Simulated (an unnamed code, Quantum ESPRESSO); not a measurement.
## HfS2 [001], 1T: uniaxial strain and lateral response

The c axis is held at a set length while the cell relaxes sideways. How do the lateral strain and the stress follow? The strained cell has c along the load; unstrained it is a = 3.6051 Å, b = 3.6051 Å, c = 5.7583 Å, α = 90.00°, β = 90.00°, γ = 120.00°, with 3 atoms.

Calculated with Quantum ESPRESSO 7.5, PBE-D3(BJ), GBRV 1.5 ultrasoft potentials, cutoff 680 eV, Fermi–Dirac smearing 0.02 eV, k-mesh 9×9×5, no spin polarisation, no spin-orbit coupling.

Relaxed positions at 0 %:

```
atom       x       y       z
  Hf  0.0000  0.0000  0.0000
   S  0.6667  0.3333  0.7474
   S  0.3333  0.6667  0.2526
```

| ε_c (%) | a (Å) | c (Å) | ε_a (%) | σ (GPa, tension positive) |
| --- | --- | --- | --- | --- |
| −3 | 3.6124 | 5.5856 | 0.200 | −1.61 |
| −1 | 3.6070 | 5.7008 | 0.052 | −0.44 |
| 0 | 3.6051 | 5.7583 | 0.000 | 0.01 |
| 1 | 3.6035 | 5.8159 | −0.047 | 0.40 |
| 2 | 3.6022 | 5.8735 | −0.081 | 0.72 |
| 3 | 3.6013 | 5.9311 | −0.106 | 1.02 |

**Question.** Fit both responses and give the free strain and the stress at −2 %, a row left out above.

Least squares with y = y0 + y1 ε + y2 ε² (ε in %) gives ε_a = −0.002 + (−0.0508) ε + (0.0054) ε² and σ = 0.01 + (0.434) ε + (−0.034) ε² GPa. The linear terms put the ratio of free to applied strain at −0.051 and the Young modulus at 43 GPa.

At −2 % the free strain comes out as 0.121 %. The run itself gives 0.119 %, so the estimate misses by 0.002 %; the fitted rows themselves lie up to 0.002 % off the law.

The stress comes out as −1.00 GPa. The run itself gives −0.97 GPa, so the estimate misses by 0.03 GPa; the fitted rows themselves lie up to 0.02 GPa off the law.

The negative ε² term means that the crystal stiffens in compression and softens in tension.

The same fit over all rows at other levels or in other programs gives the strain ratio = −0.049 with PBE-D3(BJ) (unnamed code).

Measured cost of this study's runs, whether or not they are used above (PBE-D3(BJ), HfS2, 3 atoms, k-mesh 9×9×5), on shared hosts:

| program | run | cutoff | hardware | runs | wall time |
| --- | --- | --- | --- | --- | --- |
| unnamed code | cell relaxation | 600 eV | 4 threads of Intel Xeon Platinum 8488C (Sapphire Rapids) | 1 | 6 s |
| unnamed code | cell relaxation and bands | 600 eV | 4 threads of Intel Xeon Platinum 8488C (Sapphire Rapids) | 7 | 8.1 to 18 s each |

[Logs are printed without paths, hosts, clocks, repeated set-up lines and the standing remarks that a program may print on its own settings, such as how far it seeks lower states.]
